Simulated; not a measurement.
# 1T-CdClI bilayer, like faces together: dipole of the cell against applied field, fitted and tested on a withheld row

System: 1T-CdClI bilayer, like faces together, 2 I, 2 Cd and 2 Cl in the cell. Cell as run: a = 4.082, b = 4.082, c = 27.116 Å, angles 90.0, 90.0, 120.0°, 6 atoms. From the study “1T-CdClI bilayer (like faces together) in a perpendicular field”.

Method: plane-wave DFT, PBE-D3(BJ), built-in PAW; response to a field along the normal, atoms held. The program's warnings: xc potential rough in thin density. Semilocal functionals give gaps that are too small, and excitons are not included. The field series itself is without spin-orbit coupling.

Results; the value marked ? is withheld:

```tsv
applied field (V/Å)	dipole of the cell (e·Å)
-0.3	-0.2259
-0.1	-0.0772
0	?
0.1	0.0715
0.5	0.3695
```

Q: Fit the rows given and predict the dipole of the cell at applied field = 0 V/Å.

**Law.** In a weak field the induced dipole is proportional to the field, so the points should lie on a straight line whose intercept is the permanent dipole. In symbols, p = c0 + c1 F, with dipole of the cell in e·Å.

**Fit.** Least squares on 4 rows: the means are 0.05 for F and 0.034475 for the value; the sums about the means are Sxx = 0.35 and Sxy = 0.260495. So c1 = Sxy/Sxx = 0.744271 and c0 = 0.034475 − c1 × 0.05 = -0.0027386.

```tsv
applied field (V/Å)	computed	fit	computed − fit
-0.3	-0.2259	-0.22602	0.00012
-0.1	-0.0772	-0.07717	-0.00003
0.1	0.0715	0.07169	-0.00019
0.5	0.3695	0.36940	0.00010
```

The slope, 0.744 e Å²/V, is the response of the cell; times 14.40 eV Å it is a polarisability volume α of 10.7 Å³. Over the cell's area of 14.43 Å², 4πα/A = 9.33 Å, which in a slab model is d (1 − 1/ε).

**Prediction.** At applied field = 0 V/Å the law predicts -0.00274 e·Å. The computed value is -0.0028 e·Å, within one unit of its last digit of the prediction. The row lies between fitted rows, so this is an interpolation. The miss is of the size of the rounding of the printed values.

Wall times in the study that this comes from, which may hold more runs than are used here (PBE-D3(BJ), CdICl, 6 atoms, k-mesh 12×12×1, cutoff 420 eV), all on 4 threads of Arm Neoverse V2, shared host:

| run | runs | wall time |
| --- | --- | --- |
| SCF, bands and DOS | 2 | 27 to 28 s each |
| SCF and bands | 3 | 20 to 22 s each |

[Logs are printed without paths, hosts, clocks, repeated set-up lines and the standing remarks that a program may print on its own settings, such as how far it seeks lower states.]

[Hosts, paths, dates, database ids (printed as entryN), source tags and the programs' standing remarks are cut or masked in the printed files.]

[Maps of the electrostatic potential energy from the program leave out the sawtooth potential of an applied field or a dipole correction, so their vacuum need not be flat; planar profiles and work functions include it.]
